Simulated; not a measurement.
Records of electronic-structure calculations.

```yaml
crystal:
  lattice:
    - [2.6155, 1.510059629, 4.905666667]
    - [-2.6155, 1.510059629, 4.905666667]
    - [0.0, -3.020119258, 4.905666667]
  atoms:
    - { symbol: Te, position: [0.0, 0.0, 0.0] }
    - { symbol: Zn, position: [0.5, 0.5, 0.5] }
    - { symbol: F, position: [0.7494, 0.1306, 0.3753] }
    - { symbol: F, position: [0.6247, 0.2506, 0.8694] }
    - { symbol: F, position: [0.8694, 0.6247, 0.2506] }
    - { symbol: F, position: [0.2506, 0.8694, 0.6247] }
    - { symbol: F, position: [0.1306, 0.3753, 0.7494] }
    - { symbol: F, position: [0.3753, 0.7494, 0.1306] }
kpoints:
  mp_grid: { grid: [6, 6, 6] }
scf:
  occupations: { method: fermi_dirac, width: 0.05 }
hamiltonian:
  xc: pbe
  pseudopotentials: { kind: paw, paw: { folder: soft_1 } }
relax:
  f_tol: 0.015
  max_steps: 70
  cell: {}
output:
  forces: true
  stress: true
# title: A hypothetical structure for ZnTeF6
# method: DFT, PBE, plane-wave PAW, files of the set soft_1, scalar-relativistic, no spin, cell and ions relaxed at zero pressure; PAW set soft_1
# program: unnamed code
# settings: cutoff 420 eV, 6×6×6 k-mesh, Fermi-Dirac occupations, smearing width 0.05 eV, PAW set soft 1
# cost: 1 run, 53 s in all on 4 threads of Intel Xeon Platinum 8488C (Sapphire Rapids), shared host (the runs of this entry)
# notes: Spin-orbit coupling is left out, which can matter for elements this heavy.
# space group, relaxed: R-3
# conventional cell: a = 5.604, b = 5.604, c = 14.406 Å; α = 90.0°, β = 90.0°, γ = 120.0°
# volume per atom: 16.32 Å³ (guess 14.53)
```

[Logs are printed without paths, hosts, clocks, repeated set-up lines and the standing remarks that a program may print on its own settings, such as how far it seeks lower states.]

[Hosts, paths, dates, database ids (printed as entryN), source tags and the programs' standing remarks are cut or masked in the printed files.]
